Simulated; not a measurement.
# Cr(100) / 4.5 Å vacuum / Au(100): current against voltage

Do two unlike metals across vacuum rectify? Test case: Cr(100) / 4.5 Å vacuum / Au(100).

Main program and level: unnamed code; plane-wave DFT, PBEsol, PAW files; density and current solved under bias between two reservoirs (Landauer), atoms on ideal sites; PAW set soft_1.

## 1. Set-up

The cell holds 29 atoms: 17 Cr and 12 Au. Its edges and angles: a = 2.884 Å, b = 2.884 Å, c = 63.999 Å, α = 90.0°, β = 90.0°, γ = 90.0°. It derives from Cr and Au. Regions: left lead, 17 atoms (17 Cr); right lead, 12 atoms (12 Au). Vacuum lies along c.

## 2. Under bias

The density is solved on a 7×7 mesh with one point along the slab's normal, since vacuum closes the cell; the transmission takes a finer 14×14 mesh, because tunnelling weighs small parts of the zone. The current is taken at 300 K, and the energy step of 0.036 eV resolves that Fermi function; the density is filled with the wider smearing of 0.1 eV, which the coarser mesh needs. The outer part of each lead acts as a reservoir. Both signs of the bias are run because the two electrodes differ.

input.yaml

```yaml
crystal:
  lattice:
    - [2.8839, 0.0, 0.0]
    - [0.0, 2.8839, 0.0]
    - [0.0, 0.0, 63.9993697448]
  atoms:
    - { symbol: Cr, position: [0.0, 0.0, 0.1093760771] }
    - { symbol: Cr, position: [0.5, 0.5, 0.1319067677] }
    - { symbol: Cr, position: [0.0, 0.0, 0.1544374584] }
    - { symbol: Cr, position: [0.5, 0.5, 0.176968149] }
    - { symbol: Cr, position: [0.0, 0.0, 0.1994988396] }
    - { symbol: Cr, position: [0.5, 0.5, 0.2220295302] }
    - { symbol: Cr, position: [0.0, 0.0, 0.2445602209] }
    - { symbol: Cr, position: [0.5, 0.5, 0.2670909115] }
    - { symbol: Cr, position: [0.0, 0.0, 0.2896216021] }
    - { symbol: Cr, position: [0.5, 0.5, 0.3121522927] }
    - { symbol: Cr, position: [0.0, 0.0, 0.3346829834] }
    - { symbol: Cr, position: [0.5, 0.5, 0.357213674] }
    - { symbol: Cr, position: [0.0, 0.0, 0.3797443646] }
    - { symbol: Cr, position: [0.5, 0.5, 0.4022750552] }
    - { symbol: Cr, position: [0.0, 0.0, 0.4248057459] }
    - { symbol: Cr, position: [0.5, 0.5, 0.4473364365] }
    - { symbol: Cr, position: [0.0, 0.0, 0.4698671271] }
    - { symbol: Au, position: [0.0, 0.0, 0.5401803196] }
    - { symbol: Au, position: [0.5, 0.5, 0.5720388289] }
    - { symbol: Au, position: [0.0, 0.0, 0.6038973383] }
    - { symbol: Au, position: [0.5, 0.5, 0.6357558477] }
    - { symbol: Au, position: [0.0, 0.0, 0.6676143571] }
    - { symbol: Au, position: [0.5, 0.5, 0.6994728665] }
    - { symbol: Au, position: [0.0, 0.0, 0.7313313759] }
    - { symbol: Au, position: [0.5, 0.5, 0.7631898853] }
    - { symbol: Au, position: [0.0, 0.0, 0.7950483947] }
    - { symbol: Au, position: [0.5, 0.5, 0.8269069041] }
    - { symbol: Au, position: [0.0, 0.0, 0.8587654135] }
    - { symbol: Au, position: [0.5, 0.5, 0.8906239229] }
kpoints:
  mp_grid: { grid: [7, 7, 1] }
hamiltonian:
  xc: pbesol
  pseudopotentials: { kind: paw, paw: { folder: soft_1 }, xc_functional: pbe }
scf:
  occupations: { method: fermi_dirac, width: 0.1 }
  max_iter: 80
output:
  current_voltage:
    leads: [[7, 9], [22, 24]]
    bias: [0.8, -0.8, 1.6, -1.6]
    kmesh: [14, 14]
    de: 0.036
    electrode_ends: [16, 17]
  write_potential: true
  write_density: true
  volumetric_format: npy
  elf: true
```

On the command line:

```bash
$ dft run input.yaml --threads 4 --pin off --max-ram 15360MiB --backend cpu --events-out ev --progress --plain --runs-dir out
```

Numbers of over 12 decimals in the logs are rounded to 6 here.

What it wrote:

```text
Engine: dft, aarch64-unknown-linux-gnu
Pseudopotentials: kind: paw
Pseudopotential: Cr, paw, valence charge 14, recommended cutoff 420 eV (normal), soft_1/Cr.paw
Pseudopotential: Au, paw, valence charge 19, recommended cutoff 420 eV (normal), soft_1/Au.paw
Functional definition: PBEsol
  exchange = pbesol_x
  correlation = pbesol_c
Crystal: 29 atoms, lattice volume = 532.275 Å³
Basis set: ecut = 420 eV, 10337 PW (Γ)
Bands: 280, of which v1, the nominal top of the filled ones, is band 233 counted from 1 (232 counted from 0)
Symmetry: 8 space group operations
Space group: P4mm (ITA 99), of the structure as read, at distance tolerance 8.1e-5 Å
k-points: 10 of 49
Non-local potential: Cr, projectors of the file, l = 0: 3, l = 1: 2, l = 2: 3, l = 3: 1
Non-local potential: Au, projectors of the file, l = 0: 3, l = 1: 2, l = 2: 2, l = 3: 1
PAW form: soft (Blöchl's): semilocal exchange-correlation on the pseudo side does not see the compensation charge
PAW frozen core: Cr, regenerated for the run's functional, and the local potential with it (the file was generated under x = pbe(κ = 0.804, μ = 0.219515), c = pbe(β = 0.066725))
PAW frozen core: Au, regenerated for the run's functional, and the local potential with it (the file was generated under x = pbe(κ = 0.804, μ = 0.219515), c = pbe(β = 0.066725))
PAW one-centre angular grid: Cr, 590 points (default); XC on 64 Gauss nodes
PAW one-centre angular grid: Au, 590 points (default); XC on 64 Gauss nodes
Initial wavefunctions: pseudopotential atomic-orbital guess
Functional: x = pbesol(κ = 0.804, μ = 0.123457), c = pbesol(β = 0.046)
SCF iter   1: F=—  HF=-213082.859457 eV  |F-HF|=—  |Δ(HF+E_count)|=         —  Δρ=1.58e-1  dr2=9.86e3  ethr=3.10e-3  ⟨swp⟩=7.0  Hψ=10240  notcnv=0
preconditioner: auto → LDOS  [metal: Δε(μ)=0.011 eV  Ē_g=4.473 eV  σ=0.100 eV  W_gap=0.03  n_scr=178 (ndim 8)  ℏωp=24.6 eV  f_vac=0.206  D(μ)=44.22/eV (n_scr^D=526)  β→1.0]
SCF iter   2: F=—  HF=-213126.835162 eV  |F-HF|=—  |Δ(HF+E_count)|=    4.40e1  Δρ=3.24e-1  dr2=3.84e3  ethr=3.10e-3  ⟨swp⟩=4.2  Hψ=7433  notcnv=0  defer=11
SCF iter   3: F=—  HF=-213048.993908 eV  |F-HF|=—  |Δ(HF+E_count)|=    7.78e1  Δρ=1.29e-1  dr2=2.05e3  ethr=3.10e-3  ⟨swp⟩=3.1  Hψ=7205  notcnv=0  defer=16
SCF iter   4: F=—  HF=-213041.422184 eV  |F-HF|=—  |Δ(HF+E_count)|=    7.57e0  Δρ=8.00e-2  dr2=1.32e3  ethr=3.10e-3  ⟨swp⟩=3.0  Hψ=4979  notcnv=0  defer=19
SCF iter   5: F=—  HF=-213038.298391 eV  |F-HF|=—  |Δ(HF+E_count)|=    3.12e0  Δρ=4.74e-2  dr2=5.12e2  ethr=3.10e-3  ⟨swp⟩=3.3  Hψ=5180  notcnv=0  defer=15
SCF iter   6: F=—  HF=-213037.217385 eV  |F-HF|=—  |Δ(HF+E_count)|=    1.08e0  Δρ=3.06e-2  dr2=2.36e2  ethr=3.10e-3  ⟨swp⟩=2.5  Hψ=3238  notcnv=0  defer=14
SCF iter   7: F=—  HF=-213036.668318 eV  |F-HF|=—  |Δ(HF+E_count)|=   5.49e-1  Δρ=2.00e-2  dr2=5.02e1  ethr=3.10e-3  ⟨swp⟩=2.5  Hψ=4363  notcnv=0  defer=10
SCF iter   8: F=—  HF=-213036.427986 eV  |F-HF|=—  |Δ(HF+E_count)|=   2.40e-1  Δρ=7.03e-3  dr2=1.05e1  ethr=3.10e-3  ⟨swp⟩=2.7  Hψ=3869  notcnv=0  defer=10
SCF iter   9: F=—  HF=-213036.413778 eV  |F-HF|=—  |Δ(HF+E_count)|=   1.42e-2  Δρ=4.92e-3  dr2=9.52e-1  ethr=2.25e-3  ⟨swp⟩=2.1  Hψ=4116  notcnv=0  defer=10
SCF iter  10: F=—  HF=-213036.399192 eV  |F-HF|=—  |Δ(HF+E_count)|=   1.46e-2  Δρ=2.24e-3  dr2=3.02e-1  ethr=2.04e-4  ⟨swp⟩=2.2  Hψ=4255  notcnv=0  defer=7
SCF iter  11: F=—  HF=-213036.398265 eV  |F-HF|=—  |Δ(HF+E_count)|=   9.28e-4  Δρ=1.04e-3  dr2=9.13e-2  ethr=6.48e-5  ⟨swp⟩=1.6  Hψ=3007  notcnv=0  defer=7
SCF iter  12: F=—  HF=-213036.398385 eV  |F-HF|=—  |Δ(HF+E_count)|=   1.21e-4  Δρ=3.16e-4  dr2=1.66e-3  ethr=1.96e-5  ⟨swp⟩=1.7  Hψ=3077  notcnv=0  defer=6
SCF iter  13: F=—  HF=-213036.398313 eV  |F-HF|=—  |Δ(HF+E_count)|=   7.20e-5  Δρ=1.69e-4  dr2=5.46e-4  ethr=3.55e-7  ⟨swp⟩=2.1  Hψ=3898  notcnv=0  defer=6
[...]
SCF 1 converged in 19 iterations: F = -213036.398386 eV  dr2 = 6.25e-8
[...]
bias +0 V, iteration  1: dr2 3.58e-1 eV, mean Fermi level 13.8153 eV
bias +0 V, iteration  2: dr2 7.72e-3 eV, mean Fermi level 13.8202 eV
bias +0 V, iteration  3: dr2 9.92e-4 eV, mean Fermi level 13.8205 eV
bias +0 V, iteration  4: dr2 9.96e-5 eV, mean Fermi level 13.8218 eV
bias +0 V, iteration  5: dr2 1.24e-5 eV, mean Fermi level 13.8220 eV
bias +0 V, iteration  6: dr2 2.44e-6 eV, mean Fermi level 13.8222 eV
bias +0 V, iteration  7: dr2 1.72e-7 eV, mean Fermi level 13.8223 eV
bias +0 V, iteration  8: dr2 2.39e-8 eV, mean Fermi level 13.8223 eV
bias +0.8 V, iteration  1: dr2 3.25e2 eV, mean Fermi level 13.5531 eV
bias +0.8 V, iteration  2: dr2 6.21e1 eV, mean Fermi level 13.6911 eV
bias +0.8 V, iteration  3: dr2 2.33e0 eV, mean Fermi level 13.7930 eV
bias +0.8 V, iteration  4: dr2 7.64e-2 eV, mean Fermi level 13.8115 eV
bias +0.8 V, iteration  5: dr2 9.13e-3 eV, mean Fermi level 13.8145 eV
bias +0.8 V, iteration  6: dr2 3.19e-3 eV, mean Fermi level 13.8160 eV
[...]
bias -1.6 V, iteration  9: dr2 6.03e-5 eV, mean Fermi level 13.8508 eV
bias -1.6 V, iteration 10: dr2 1.07e-5 eV, mean Fermi level 13.8507 eV
bias -1.6 V, iteration 11: dr2 1.38e-6 eV, mean Fermi level 13.8507 eV
bias -1.6 V, iteration 12: dr2 2.42e-7 eV, mean Fermi level 13.8508 eV
bias -1.6 V, iteration 13: dr2 1.72e-8 eV, mean Fermi level 13.8508 eV
transmission: 108 of 1080 steps passed
transmission: 220 of 1080 steps passed
[...]
transmission: 1116 of 1116 steps passed
WARN: The output density's exchange-correlation potential varies sharply where the density is thin. Do not read a vacuum level from v_tot or v_xc, or from such a field of the output density. On a cell that repeats whose density bears no net charge and no dipole along the vacuum's axis use v_es (v_loc + v_h of the components); under efield.dipole_correction with no amplitude use v_es + v_field, which holds any externa [...]
SCF converged after 19 iterations
Free energy (F): -213036.398386 eV
Harris-Foulkes:  -213036.398386 eV  (|F-HF|=1.41e-8)
Internal energy: -213035.684266 eV  (E = F + TS)
E sigma→0 (E₀):  -213036.041326 eV
Entropy (-TS):   -0.714120 eV (-24.625 meV/atom)
Fermi energy:    13.813642 eV
--- Per-component energies (eV) ---
  E_band       = -7750.729988
  E_kinetic    = 12062.021196
  E_local      = -810223.170238  (includes V_loc(G=0)·N_el)
  E_nonlocal   = 1958.967106
  E_hartree    = 401711.981436
  E_xc         = -4519.602609
  E_vxc        = -5624.629700  (∫ρ·V_xc dr)
  E_paw        = -135319.651176  (= ΣΔE_a)
  E_vpaw       = -9348.003437  (= ΣTr[D̂ρ^β])
  E_aug_tail   = 0.034655  (compensation charges beyond the density's cutoff)
  E_ewald      = 321287.301043
  E_core_change = 6.434320  (= ΣΔE_core)
  E_smearing   = -0.714120  (= −TS)
  E_closure    = 0.000000  (closes the sum)
  Σ components = -213036.398386   (vs F -213036.398386, Δ=0.00e0)
--- Band table (eV; the first three rows and the last of 10) ---
  k-point 0: bands = [... 229 lower, 13.2290, 13.2290, 13.3182, 13.3480, 13.3891, 13.3891, 13.5338, 13.5457, ... 43 higher]
  k-point 1: bands = [... 229 lower, 13.3073, 13.3562, 13.3703, 13.5467, 13.5706, 13.6743, 13.8228, 13.8259, ... 43 higher]
  k-point 2: bands = [... 229 lower, 13.2182, 13.3111, 13.3145, 13.4834, 13.7515, 13.7521, 13.8898, 14.0914, ... 43 higher]
  k-point 9: bands = [... 229 lower, 14.7198, 14.7240, 14.7563, 14.8299, 14.8975, 14.9233, 14.9259, 14.9852, ... 43 higher]
--- Current–voltage curve ---
  leads      : [7, 9] from 7.00 to 30.07 and [22, 24] from 34.57 to 57.00 Å, reservoirs outside 21.68 and 42.73
  electrodes : end at 30.07 and 34.57 Å
  density    : 343 bands, filled at a thermal energy of 1.000e-1 eV; current at 300 K
  bias (V)   current (A)   every other point   every other energy   edges, levels   drop (V)   electrons moved   misfit (meV)   iterations
        +0      0.0000e0            0.0000e0             0.0000e0        0.0000e0     +0.000            0.00e0          182.0   8
      +0.8     6.7532e-6           4.5301e-6            6.7406e-6       1.0844e-8     +0.731           1.07e-2          179.4   14
      -0.8    -1.0949e-5          -1.0645e-5           -1.0977e-5       4.2659e-8     -0.678          -9.72e-3          170.2   11
      +1.6     1.3136e-5           1.0858e-5            1.3145e-5       1.2620e-7     +1.426           2.43e-2          204.3   13
      -1.6    -2.0522e-5          -1.9499e-5           -2.0575e-5       4.1935e-7     -1.363          -2.05e-2          145.8   13
  At 0 V the conductance is 9.7285e-6 S, 1.1697e14 S/m².
```

Elapsed: 30 min, on 4 threads of Arm Neoverse V1, shared host; peak memory 4.7 GiB; 1.9 h of CPU time.

The column dr2 measures how far the density is from self-consistency, as an energy; F and HF (Harris–Foulkes) agree once it is small.

This run has no spin polarisation, although Cr can carry a moment.

Numbers from this step:

```
free energy                               : -213036.3984 eV
energy at zero smearing                   : -213036.0413 eV
Fermi energy                              : 13.81 eV
conductance at 0 V                        : 1.17e14 S/m²
conductance at 0 V per cell               : 0.1256 G₀
current at 0.8 V                          : 6.75e-6 A
voltage drop at 0.8 V                     : 0.7307 V
current at -0.8 V                         : -1.09e-5 A
voltage drop at -0.8 V                    : -0.6782 V
current at 1.6 V                          : 1.31e-5 A
voltage drop at 1.6 V                     : 1.426 V
current at -1.6 V                         : -2.05e-5 A
voltage drop at -1.6 V                    : -1.363 V
cell area                                 : 8.317 Å²
I/V at the lowest positive bias, per cell : 0.1089 G₀
```

Cell area 8.317 Å². Table of current through one cell, I by bias:

| bias (V) | current through one cell, I (μA) |
| --- | --- |
| -1.60 | -20.5 |
| -0.80 | -10.9 |
| 0.00 | 0 |
| 0.80 | 6.75 |
| 1.60 | 13.1 |

Curves for up to five of the biases; the window between the two Fermi levels is ±V/2. Transmission per spin, zone mean against energy, zero at the mean Fermi level; read off at these points:

| energy (eV) | 0 V | 0.8 V | -0.8 V | 1.6 V | -1.6 V |
| --- | --- | --- | --- | --- | --- |
| -1.080 | - | - | - | 0.0226 | 0.101 |
| -1.008 | - | - | - | 0.0259 | 0.0838 |
| -0.900 | - | - | - | 0.0213 | 0.0541 |
| -0.828 | - | - | - | 0.0459 | 0.0626 |
| -0.720 | - | - | - | 0.0838 | 0.0798 |
| -0.648 | - | 0.0957 | 0.0710 | 0.0526 | 0.0907 |
| -0.576 | - | 0.0856 | 0.0797 | 0.0860 | 0.121 |
| -0.468 | - | 0.0803 | 0.0829 | 0.110 | 0.124 |
| -0.396 | - | 0.0939 | 0.0974 | 0.121 | 0.144 |
| -0.288 | 0.0836 | 0.0676 | 0.112 | 0.113 | 0.179 |
| -0.252 | 0.100 | 0.0734 | 0.140 | 0.115 | 0.189 |
| -0.216 | 0.0863 | 0.0813 | 0.143 | 0.104 | 0.192 |
| -0.144 | 0.0981 | 0.141 | 0.146 | 0.106 | 0.197 |
| -0.036 | 0.118 | 0.0850 | 0.164 | 0.100 | 0.208 |
| 0.000 | 0.125 | 0.0822 | 0.173 | 0.103 | 0.222 |
| 0.036 | 0.133 | 0.110 | 0.190 | 0.0813 | 0.228 |
| 0.144 | 0.157 | 0.109 | 0.187 | 0.106 | 0.319 |
| 0.216 | 0.159 | 0.125 | 0.202 | 0.158 | 0.312 |
| 0.288 | 0.177 | 0.143 | 0.225 | 0.103 | 0.290 |
| 0.396 | - | 0.155 | 0.295 | 0.0901 | 0.176 |
| 0.468 | - | 0.149 | 0.321 | 0.0933 | 0.152 |
| 0.576 | - | 0.167 | 0.294 | 0.127 | 0.0955 |
| 0.648 | - | 0.178 | 0.292 | 0.140 | 0.114 |
| 0.720 | - | - | - | 0.141 | 0.0988 |
| 0.828 | - | - | - | 0.135 | 0.119 |
| 0.900 | - | - | - | 0.155 | 0.131 |
| 1.008 | - | - | - | 0.163 | 0.146 |
| 1.080 | - | - | - | 0.179 | 0.161 |

Table of open channels of the leads at 0 V, zone mean by energy, zero at the Fermi level:

| energy (eV) | channels left | channels right |
| --- | --- | --- |
| -0.288 | 1.17 | 0.903 |
| -0.252 | 1.19 | 0.862 |
| -0.216 | 1.23 | 0.862 |
| -0.180 | 1.23 | 0.862 |
| -0.144 | 1.23 | 0.903 |
| -0.108 | 1.21 | 0.903 |
| -0.072 | 1.21 | 0.903 |
| -0.036 | 1.26 | 0.903 |
| 0.000 | 1.28 | 0.923 |
| 0.036 | 1.34 | 0.944 |
| 0.072 | 1.40 | 0.944 |
| 0.108 | 1.44 | 0.944 |
| 0.144 | 1.52 | 0.944 |
| 0.180 | 1.52 | 0.944 |
| 0.216 | 1.52 | 0.964 |
| 0.252 | 1.64 | 0.985 |
| 0.288 | 1.72 | 0.985 |

Table of Hartree potential energy less that at 0 V, planar mean by z:

| z (Å) | 0.8 V (eV) | -0.8 V (eV) | 1.6 V (eV) | -1.6 V (eV) |
| --- | --- | --- | --- | --- |
| 0 | 0.0181 | -0.0106 | 0.0296 | -0.0114 |
| 5 | 0.379 | -0.372 | 0.752 | -0.740 |
| 10 | 0.394 | -0.388 | 0.783 | -0.772 |
| 15 | 0.387 | -0.373 | 0.769 | -0.746 |
| 20 | 0.378 | -0.342 | 0.730 | -0.692 |
| 25 | 0.348 | -0.316 | 0.687 | -0.637 |
| 30 | 0.338 | -0.380 | 0.660 | -0.778 |
| 35 | -0.359 | 0.323 | -0.691 | 0.632 |
| 40 | -0.357 | 0.335 | -0.684 | 0.673 |
| 45 | -0.363 | 0.353 | -0.737 | 0.704 |
| 50 | -0.377 | 0.373 | -0.775 | 0.761 |
| 55 | -0.394 | 0.404 | -0.803 | 0.815 |
| 60 | -0.283 | 0.294 | -0.576 | 0.599 |

Valence density in the ca plane at fractional y = 0.000, with atoms of Cr and Au within 0.2 Å of it. It is the smooth field of the valence electrons, not physical close to the nuclei.

Values in e/Å³, 5 rows by 16 columns, each cell a mean:
```
 7  0  4  5  0  5  4  0  0  1  8  1  0  1  8  1
 0  0  0  0  0  0  0  0  0  0  1  0  0  0  1  0
 0  0  0  0  0  0  0  0  0  0  0  0  0  0  0  0
 1  0  1  1  0  1  1  0  0  0  3  0  0  0  3  1
10  0  5  8  0  7  6  0  0  2 10  1  0  1 10  2
```
Columns run along c (16.0 Å, from fractional 0.38 to 0.63 of the cell), rows up along a (2.9 Å). Atoms in or near the plane, at fractional coordinates: Cr at (0.42, 0.00), Cr at (0.47, 0.00), Au at (0.54, 0.00), Au at (0.60, 0.00).

Electrostatic potential energy in the ca plane at fractional y = 0.000, with atoms of Cr and Au within 0.2 Å of it. With pseudopotentials it is smooth inside the atoms' cores, unlike the true potential.

Ten even steps from '0' (-34 eV) to '9' (18 eV), each cell a mean:
```
32489842324898423248999998500026999996100159
34689974347998643478999999731258999997411479
77899987778999877789999999976789999999866899
99999999999999999999999999999999999999989999
88999998889999988899999999988899999999888899
45899986568999865689999999853468999998644689
22589852225898522258999999610037999996200269
43379833433898334347999998400016999985000058
```
Columns run along c (16.0 Å, from fractional 0.38 to 0.63 of the cell; values clipped at the 3rd and 97th percentile), rows up along a (2.9 Å). Atoms in or near the plane, at fractional coordinates: Cr at (0.42, 0.00), Cr at (0.47, 0.00), Au at (0.54, 0.00), Au at (0.60, 0.00).

ELF in the ca plane at fractional y = 0.000, with atoms of Cr and Au within 0.2 Å of it. It is the smooth field of the valence electrons, not physical close to the nuclei.

Ten even steps from '0' (0.03) to '9' (0.90), each cell a mean:
```
87214227872142378720000023457653210123577542
43235323432343234310000012345542111112455421
11345431113444321111100012233322111112233221
34544454345444443322100001222211112111222211
22444442234444432221100011222221111112222221
22245422222454222210000012344432111112344321
65224225652242257520000012456543111123566532
98313128972131389730000023468753210124588542
```
Columns run along c (16.0 Å, from fractional 0.38 to 0.63 of the cell), rows up along a (2.9 Å). Atoms in or near the plane, at fractional coordinates: Cr at (0.42, 0.00), Cr at (0.47, 0.00), Au at (0.54, 0.00), Au at (0.60, 0.00).

The biased cycles converged, and the potential of a lead differs from one period to the next by at most 204 meV, more than the few hundredths of an eV wanted.

By hand: at 1.6 V the transmission averages 0.106 per spin between −V/2 and V/2, so I ≈ G0 T V = 7.748×10⁻⁵ S × 0.106 × 1.6 V = 1.3e-5 A, against 1.3e-5 A from the program's sum.

## 3. Slope of the curve

This step: plane-wave DFT, PBEsol, PAW files; density and current solved under bias between two reservoirs (Landauer), differences of the sweep; PAW set soft_1.

dI/dV by differences against bias:

| bias (V) | dI/dV by differences (G0 a cell) |
| --- | --- |
| -1.200 | 0.154 |
| -0.400 | 0.177 |
| 0.400 | 0.109 |
| 1.200 | 0.103 |

Rectification, by row:

| \|V\| (V) | I(+V) / \|I(-V)\| |
| --- | --- |
| 0.8 | 0.6168 |
| 1.6 | 0.6401 |

## 4. What came out

| Property | Result |
| --- | --- |
| conductance at 0 V | 1.2e14 S/m² |
| current density at -1.6 V | -2.47e14 A/m² |
| current density at -0.8 V | -1.32e14 A/m² |
| current density at 0.8 V | 8.12e13 A/m² |
| current density at 1.6 V | 1.58e14 A/m² |
| voltage drop at 1.6 V | 1.43 V |

The junction passes 1.6e14 A/m² at 1.6 V and has a conductance of 1.2e14 S/m² at 0 V. With 0.13 G0 per surface cell the junction lies between tunnelling and contact. 89.1 % of the bias falls between the cuts in the two leads at 1.6 V, the rest at the reservoirs. From 0.8 to 1.6 V in size, I/V changes by a factor of 0.97 on the positive branch (near linear) and 0.94 on the negative one (near linear). The leads' potential fails to repeat by up to 204 meV, more than the few hundredths of an eV wanted. On every other k-point the current differs by up to 33 % (at 0.8 V), so the mesh isn't converged. Spin-orbit coupling is left out, which matters for Au. The runs have no spin polarisation, although Cr can order magnetically, which would change the channels.

[Logs are printed without paths, hosts, clocks, repeated set-up lines and the standing remarks that a program may print on its own settings, such as how far it seeks lower states.]

[Hosts, paths, dates, database ids (printed as entryN), source tags and the programs' standing remarks are cut or masked in the printed files.]
